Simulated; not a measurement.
**Resistivity from frozen vibrations: Ag(111) with 4 thermally displaced layers, 2x2**

Aim: the resistivity of Ag at 800 K from frozen thermal displacements between perfect leads.

Calculated with an electronic-structure code; plane-wave DFT, PBE, PAW files; ballistic transport by layer matching (Landauer), zero bias; PAW set soft_1.

**1. Starting point**

The cell holds 40 atoms: 40 Ag. Cell: a = 5.779 Å, b = 5.779 Å, c = 23.651 Å, α = 93.5°, β = 86.5°, γ = 120.0°. It derives from Ag. Regions: lead, 24 atoms (24 Ag); scattering region, 16 atoms (16 Ag). The structure is stacked along c, and the current runs across the ab planes.

**2. With 4 displaced layers**

Each atom of 4 layers is moved at random, by amounts drawn from a normal law 0.1462 Å wide in each direction from the Debye model (225 K) at 800 K. The layers about the cell's end stay perfect and serve as the lead. Disorder leaves little or no symmetry, which makes such runs dear. Energies from -0.05 to 0.05 eV in steps of 0.05 eV are too few for the program's thermal sum, so it prints no conductance; for a metal the transmission near the Fermi level serves, at a fraction of the cost.

Contents of input.yaml:

```yaml
crystal:
  lattice:
    - [5.7787594586, 0.0, 0.0]
    - [-2.8893797293, 5.0045524935, 0.0]
    - [1.4446898646, -0.8340920822, 23.5916866996]
  atoms:
    - { symbol: Ag, position: [0.9916666667, 0.0083333333, 0.05] }
    - { symbol: Ag, position: [0.9916666667, 0.5083333333, 0.05] }
    - { symbol: Ag, position: [0.4916666667, 0.0083333333, 0.05] }
    - { symbol: Ag, position: [0.4916666667, 0.5083333333, 0.05] }
    - { symbol: Ag, position: [0.1416666667, 0.3583333333, 0.15] }
    - { symbol: Ag, position: [0.1416666667, 0.8583333333, 0.15] }
    - { symbol: Ag, position: [0.6416666667, 0.3583333333, 0.15] }
    - { symbol: Ag, position: [0.6416666667, 0.8583333333, 0.15] }
    - { symbol: Ag, position: [0.2916666667, 0.2083333333, 0.25] }
    - { symbol: Ag, position: [0.2916666667, 0.7083333333, 0.25] }
    - { symbol: Ag, position: [0.7916666667, 0.2083333333, 0.25] }
    - { symbol: Ag, position: [0.7916666667, 0.7083333333, 0.25] }
    - { symbol: Ag, position: [0.9422563915, 0.0551361923, 0.3539679789] }
    - { symbol: Ag, position: [0.9361238506, 0.5430610966, 0.3522403979] }
    - { symbol: Ag, position: [0.4892084756, 0.0852686207, 0.3456397442] }
    - { symbol: Ag, position: [0.4005135311, 0.5401716344, 0.3502560506] }
    - { symbol: Ag, position: [0.0309474382, 0.4006563611, 0.442280491] }
    - { symbol: Ag, position: [0.0655226563, 0.8921101886, 0.4480402436] }
    - { symbol: Ag, position: [0.6174360847, 0.4386499543, 0.4492036152] }
    - { symbol: Ag, position: [0.6161533849, 0.8892675544, 0.4521779126] }
    - { symbol: Ag, position: [0.2666602531, 0.2603114389, 0.5453933713] }
    - { symbol: Ag, position: [0.2114401047, 0.7451916273, 0.5513643015] }
    - { symbol: Ag, position: [0.7132384846, 0.2520593861, 0.5490134617] }
    - { symbol: Ag, position: [0.7581149839, 0.7649699932, 0.552201845] }
    - { symbol: Ag, position: [0.8724259397, 0.1053571945, 0.6548574143] }
    - { symbol: Ag, position: [0.9094918319, 0.5731223519, 0.6593800831] }
    - { symbol: Ag, position: [0.4368470278, 0.1314266819, 0.6516385341] }
    - { symbol: Ag, position: [0.4029945451, 0.6529429244, 0.6621455163] }
    - { symbol: Ag, position: [0.0416666667, 0.4583333333, 0.75] }
    - { symbol: Ag, position: [0.0416666667, 0.9583333333, 0.75] }
    - { symbol: Ag, position: [0.5416666667, 0.4583333333, 0.75] }
    - { symbol: Ag, position: [0.5416666667, 0.9583333333, 0.75] }
    - { symbol: Ag, position: [0.1916666667, 0.3083333333, 0.85] }
    - { symbol: Ag, position: [0.1916666667, 0.8083333333, 0.85] }
    - { symbol: Ag, position: [0.6916666667, 0.3083333333, 0.85] }
    - { symbol: Ag, position: [0.6916666667, 0.8083333333, 0.85] }
    - { symbol: Ag, position: [0.8416666667, 0.1583333333, 0.95] }
    - { symbol: Ag, position: [0.8416666667, 0.6583333333, 0.95] }
    - { symbol: Ag, position: [0.3416666667, 0.1583333333, 0.95] }
    - { symbol: Ag, position: [0.3416666667, 0.6583333333, 0.95] }
kpoints:
  mp_grid: { grid: [4, 4, 1] }
hamiltonian:
  xc: pbe
  pseudopotentials: { kind: paw, paw: { folder: soft_1 } }
scf:
  occupations: { method: fermi_dirac, width: 0.1 }
output:
  transmission: { leads: [[0, 4]], kmesh: [8, 8], e_range: [-0.05, 0.05], de: 0.05 }
  write_potential: true
  write_density: true
  volumetric_format: npy
  elf: true
```

Started as:

```bash
> dft run input.yaml --threads 8 --pin off --max-ram 15360MiB --backend cpu --events-out ev --progress --plain --runs-dir out
```

Numbers of over 12 decimals in the logs are rounded to 6 here.

The log of the run:

```text
Engine: dft, aarch64-unknown-linux-gnu
Pseudopotentials: kind: paw
Pseudopotential: Ag, paw, valence charge 19, recommended cutoff 420 eV (normal), soft_1/Ag.paw
Functional definition: PBE
  parameter kappa = 0.804
  parameter beta = 0.066725
  exchange = pbe_x(kappa = kappa, mu = beta*pi^2/3)
  correlation = pbe_c(beta = beta)
Crystal: 40 atoms, lattice volume = 682.274 Å³
Basis set: ecut = 420 eV, 13363 PW (Γ)
Bands: 456, of which v1, the nominal top of the filled ones, is band 380 counted from 1 (379 counted from 0)
Symmetry: 1 space group operations
Space group: P1 (ITA 1), of the structure as read, at distance tolerance 8.8e-5 Å
k-points: 10 of 16 (time reversal used)
Non-local potential: Ag, projectors of the file, l = 0: 3, l = 1: 2, l = 2: 2, l = 3: 1
PAW form: soft (Blöchl's): semilocal exchange-correlation on the pseudo side does not see the compensation charge
PAW one-centre angular grid: Ag, 590 points (default); XC on 64 Gauss nodes
Initial density: superposition of atomic densities (chi_scale 0.1, normalization cell)
Initial wavefunctions: pseudopotential atomic-orbital guess
Functional: x = pbe(κ = 0.804, μ = 0.219515), c = pbe(β = 0.066725)
SCF iter   1: F=—  HF=-303630.132019 eV  |F-HF|=—  |Δ(HF+E_count)|=         —  Δρ=7.02e-2  dr2=3.59e1  ethr=3.10e-3  ⟨swp⟩=4.0  Hψ=13557  notcnv=0  defer=99
preconditioner: auto → Kerker (q_TF=auto, 2.778 Å⁻¹)  [metal: Δε(μ)=0.063 eV  Ē_g=10.287 eV  σ=0.100 eV  W_gap=0.15  n_scr=260 (ndim 8)  ℏωp=29.8 eV  f_vac=0.000  D(μ)=14.03/eV (n_scr^D=80)]
SCF iter   2: F=—  HF=-303621.654939 eV  |F-HF|=—  |Δ(HF+E_count)|=    8.48e0  Δρ=2.48e-2  dr2=4.62e0  ethr=3.10e-3  ⟨swp⟩=2.5  Hψ=7755  notcnv=0  defer=540
SCF iter   3: F=—  HF=-303620.504262 eV  |F-HF|=—  |Δ(HF+E_count)|=    1.15e0  Δρ=9.64e-3  dr2=5.63e-1  ethr=6.07e-4  ⟨swp⟩=2.1  Hψ=6391  notcnv=0  defer=540
SCF iter   4: F=—  HF=-303620.488282 eV  |F-HF|=—  |Δ(HF+E_count)|=   1.60e-2  Δρ=2.23e-3  dr2=3.27e-2  ethr=7.40e-5  ⟨swp⟩=2.2  Hψ=7480  notcnv=0  defer=539
SCF iter   5: F=—  HF=-303620.494941 eV  |F-HF|=—  |Δ(HF+E_count)|=   6.66e-3  Δρ=4.43e-4  dr2=2.20e-3  ethr=4.31e-6  ⟨swp⟩=2.7  Hψ=7759  notcnv=0  defer=539
SCF iter   6: F=—  HF=-303620.495304 eV  |F-HF|=—  |Δ(HF+E_count)|=   3.63e-4  Δρ=2.96e-4  dr2=1.96e-3  ethr=2.90e-7  ⟨swp⟩=2.0  Hψ=7813  notcnv=0  defer=539
SCF iter   7: F=—  HF=-303620.495167 eV  |F-HF|=—  |Δ(HF+E_count)|=   1.37e-4  Δρ=6.32e-5  dr2=1.12e-4  ethr=2.59e-7  ⟨swp⟩=1.7  Hψ=4044  notcnv=0  defer=539
SCF iter   8: F=—  HF=-303620.495197 eV  |F-HF|=—  |Δ(HF+E_count)|=   2.97e-5  Δρ=2.42e-5  dr2=1.23e-5  ethr=1.47e-8  ⟨swp⟩=1.0  Hψ=4019  notcnv=0  defer=539
SCF iter   9: F=—  HF=-303620.495365 eV  |F-HF|=—  |Δ(HF+E_count)|=   1.67e-4  Δρ=6.82e-6  dr2=1.48e-6  ethr=1.62e-9  ⟨swp⟩=2.4  Hψ=6263  notcnv=0  defer=539
SCF iter  10: F=—  HF=-303620.495365 eV  |F-HF|=—  |Δ(HF+E_count)|=   5.22e-8  Δρ=4.48e-6  dr2=3.64e-7  ethr=1.94e-10  ⟨swp⟩=2.0  Hψ=7394  notcnv=0  defer=539
SCF iter  11: F=-303620.495365 eV  HF=-303620.495365 eV  |F-HF|=5.54e-8  |Δ(HF+E_count)|=   1.55e-8  Δρ=1.88e-6  dr2=6.13e-8  ethr=1.32e-11  ⟨swp⟩=7.6  Hψ=16176  notcnv=0
SCF 1 converged in 11 iterations: F = -303620.495365 eV  dr2 = 6.13e-8
  greatest PAW one-centre occupation: 1.001 electrons in one spin orbital (limit 2), on the Ag atom at site 28 (counted from 0), in its partial waves of l = 0
transmission: 108 of 1020 steps passed
transmission: 216 of 1020 steps passed
[...]
transmission: 1020 of 1020 steps passed
SCF converged after 11 iterations
Free energy (F): -303620.495365 eV
Harris-Foulkes:  -303620.495365 eV  (|F-HF|=5.54e-8)
Internal energy: -303620.064769 eV  (E = F + TS)
E sigma→0 (E₀):  -303620.280067 eV
Entropy (-TS):   -0.430596 eV (-10.765 meV/atom)
Fermi energy:    17.242830 eV
--- Per-component energies (eV) ---
  E_band       = -9472.262602
  E_kinetic    = 18730.034110
  E_local      = -84799.720296  (includes V_loc(G=0)·N_el)
  E_nonlocal   = 1269.538542
  E_hartree    = 41701.050387
  E_xc         = -6373.560661
  E_vxc        = -8068.666701  (∫ρ·V_xc dr)
  E_paw        = -158216.307758  (= ΣΔE_a)
  E_vpaw       = -20005.538010  (= ΣTr[D̂ρ^β])
  E_aug_tail   = 0.014993  (compensation charges beyond the density's cutoff)
  E_ewald      = -115931.114086
  E_smearing   = -0.430596  (= −TS)
  E_closure    = 0.000000  (closes the sum)
  Σ components = -303620.495365   (vs F -303620.495365, Δ=0.00e0)
--- Band table (eV; the first three rows and the last of 10) ---
  k-point 0: bands = [... 376 lower, 17.4147, 17.6720, 17.7162, 17.7491, 17.7973, 18.0024, 18.0634, 18.2078, ... 72 higher]
  k-point 1: bands = [... 376 lower, 16.8226, 16.8766, 16.9833, 17.0947, 17.1622, 17.3059, 17.5528, 17.7414, ... 72 higher]
  k-point 2: bands = [... 376 lower, 16.7730, 16.8199, 16.9660, 17.0333, 17.2952, 17.3788, 17.5724, 17.6720, ... 72 higher]
  k-point 9: bands = [... 376 lower, 16.8300, 16.8535, 16.8733, 16.9176, 17.4860, 17.5542, 17.6173, 17.6679, ... 72 higher]
--- Transmission ---
  basis      : 253 plane waves across, 30 finite elements along
  points     : 34, standing for a mesh of 8 x 8
  energies   : 3 from -0.050000 to 0.050000 eV about the Fermi level, 0.050000 eV apart; the leads are filled to 0.000000 eV, and channels, transmission and decay are at 0.000000 eV
  crystal 0  : Ag4, at the sites [0, 4], period 2.3592 Å, over 14.16 Å; its Hamiltonian steps by up to 13.9 meV
    offset         : up to 0.0000 Å between an atom of the period and one for which it stands
    channels       : 3.234375e0 a spin
    conductance    : none, the energies end too early or step too widely for 300 K: set another output.transmission.e_range or a lower de, or, where they end at an eighth of basis.ecutwfc, a higher one
  junction   : crystal 0 to crystal 0, 0.70 to 21.93 Å
    transmission   : 3.054669e0 a spin
    conductance    : none, the energies end too early or step too widely for 300 K: set another output.transmission.e_range or a lower de, or, where they end at an eighth of basis.ecutwfc, a higher one
```

The job ended after 7.5 min (8 threads of Arm Neoverse N1, shared host; peak memory 9.1 GiB; 49 min of CPU time).

This step gave:

```yaml
free_energy: -303620.4954 eV
energy_at_zero_smearing: -303620.2801 eV
fermi_energy: 17.24 eV
cell_area: 28.92 Å²
transmission_per_spin_nearest_the_fermi_level: 3.055
open_channels_per_spin_nearest_the_fermi_level: 3.234
step_of_the_lead_s_potential: 13.9 meV
```

Per spin. The transmission, zone mean by energy, zero at the Fermi level:

| energy (eV) | transmission, zone mean |
| --- | --- |
| -0.0500 | 3.04 |
| 0.0000 | 3.05 |
| 0.0500 | 3.06 |

Per spin. The open channels, zone mean, lead stays at 3.23 for energy from -0.05 to 0.05 eV.

Transmission over k1 and k2. At 0.0000 eV from the Fermi level.

Ten even steps from '_' (2.48) to '@' (3.70):
```
--%%----@@------
----%%--%%------
------..__------
@@@@@@______@@@@
--------__..----
--------%%--%%--
--------@@----%%
@@------@@------
```
Columns: k1 (b1) from -0.5 to 0.375; rows upwards: k2 (b2) from -0.5 to 0.375.

Open channels over k1 and k2. At 0.0000 eV from the Fermi level.

Ten even steps from '0' (3.00) to '9' (4.00):
```
09009000
00909000
00000000
99900099
00000000
00009090
00009009
90009000
```
Columns: k1 (b1) from -0.5 to 0.375; rows upwards: k2 (b2) from -0.5 to 0.375.

Valence density in the cb plane at fractional x = 0.031, with atoms of Ag within 0.2 Å of it. It is the smooth field of the valence electrons, not physical close to the nuclei.

Values in e/Å³, 8 rows by 16 columns, each cell a mean:
```
 1  0  0  0  0  0  7  6  0  0  0  0  0  5 10  0
 2  0  0  0  0  0  5  4  0  0  0  0  0  1  1  0
 1  0  0  0  3  1  0  0  0  1  0  2  2  0  0  0
 0  0  0  0  5  1  2  1  0  0  0  1  1  3  5  0
 1  0  0  0  1  0 11  5  0  0  0  0  0  5 10  0
 2  0  0  0  0  0  4  2  0  0  0  0  0  1  1  0
 1  0  0  0  4  1  0  0  0  0  0  1  1  0  0  0
 0  0  0  0  5  1  1  1  0  0  0  0  0  3  5  0
```
Columns run along c (16.0 Å, from fractional 0.16 to 0.84 of the cell), rows up along b (5.8 Å). Atoms in or near the plane, at fractional coordinates: Ag at (0.44, 0.40), Ag at (0.45, 0.89), Ag at (0.75, 0.46), Ag at (0.75, 0.96).

Electrostatic potential energy in the cb plane at fractional x = 0.031, with atoms of Ag within 0.2 Å of it. With pseudopotentials it is smooth inside the atoms' cores, unlike the true potential.

Ten even steps from '0' (-11 eV) to '9' (20 eV), each cell a mean:
```
68999999999755787101048999999999999830650489
14899889999999995035028999999999999840111699
02799889999999995011048998899999889974225898
04899889999866888411379986689986446898789997
47999999997311379877899974468972003799889997
89999999985000168888899974479961002787446898
99999999985000277533689987789974125761001699
89999999997312574010169999999997678830540489
36899989999877872164059999999999999830430599
03899889999999982032069999999999889861003799
03899889999877886101489999999987568986557998
26899999998522488767899998999974136999899997
78999999996100169999999988899973237998778998
99999999995000069988899998899986568984114799
99999999997200378632479999999999899850210599
```
Columns run along c (16.0 Å, from fractional 0.16 to 0.84 of the cell; values clipped at the 3rd and 97th percentile), rows up along b (5.8 Å). Atoms in or near the plane, at fractional coordinates: Ag at (0.44, 0.40), Ag at (0.45, 0.89), Ag at (0.75, 0.46), Ag at (0.75, 0.96).

ELF in the cb plane at fractional x = 0.031, with atoms of Ag within 0.2 Å of it. It is the smooth field of the valence electrons, not physical close to the nuclei.

Values, 8 rows by 16 columns, each cell a mean:
```
0.25 0.17 0.17 0.16 0.22 0.19 0.48 0.47 0.18 0.18 0.16 0.15 0.17 0.43 0.57 0.20
0.34 0.17 0.17 0.16 0.18 0.19 0.43 0.39 0.18 0.19 0.17 0.19 0.20 0.24 0.27 0.18
0.22 0.17 0.17 0.19 0.41 0.26 0.20 0.19 0.18 0.28 0.17 0.35 0.34 0.19 0.19 0.18
0.17 0.17 0.17 0.20 0.46 0.28 0.31 0.25 0.17 0.21 0.17 0.30 0.28 0.33 0.45 0.19
0.25 0.17 0.17 0.17 0.23 0.22 0.59 0.43 0.17 0.17 0.16 0.18 0.20 0.43 0.57 0.20
0.34 0.17 0.17 0.17 0.20 0.20 0.42 0.30 0.16 0.15 0.15 0.22 0.20 0.24 0.27 0.18
0.22 0.17 0.17 0.19 0.42 0.28 0.19 0.16 0.15 0.17 0.15 0.31 0.25 0.18 0.19 0.18
0.17 0.17 0.17 0.20 0.46 0.29 0.23 0.23 0.17 0.17 0.16 0.19 0.18 0.33 0.45 0.19
```
Columns run along c (16.0 Å, from fractional 0.16 to 0.84 of the cell), rows up along b (5.8 Å). Atoms in or near the plane, at fractional coordinates: Ag at (0.44, 0.40), Ag at (0.45, 0.89), Ag at (0.75, 0.46), Ag at (0.75, 0.96).

Over the solved energies the transmission per spin lies between 3.04 and 3.06, out of 3.23 channels of the lead on average (up to 3.23).

(Part 1 of 2 ends here.)

[Logs are printed without paths, hosts, clocks, repeated set-up lines and the standing remarks that a program may print on its own settings, such as how far it seeks lower states.]

[Hosts, paths, dates, database ids (printed as entryN), source tags and the programs' standing remarks are cut or masked in the printed files.]
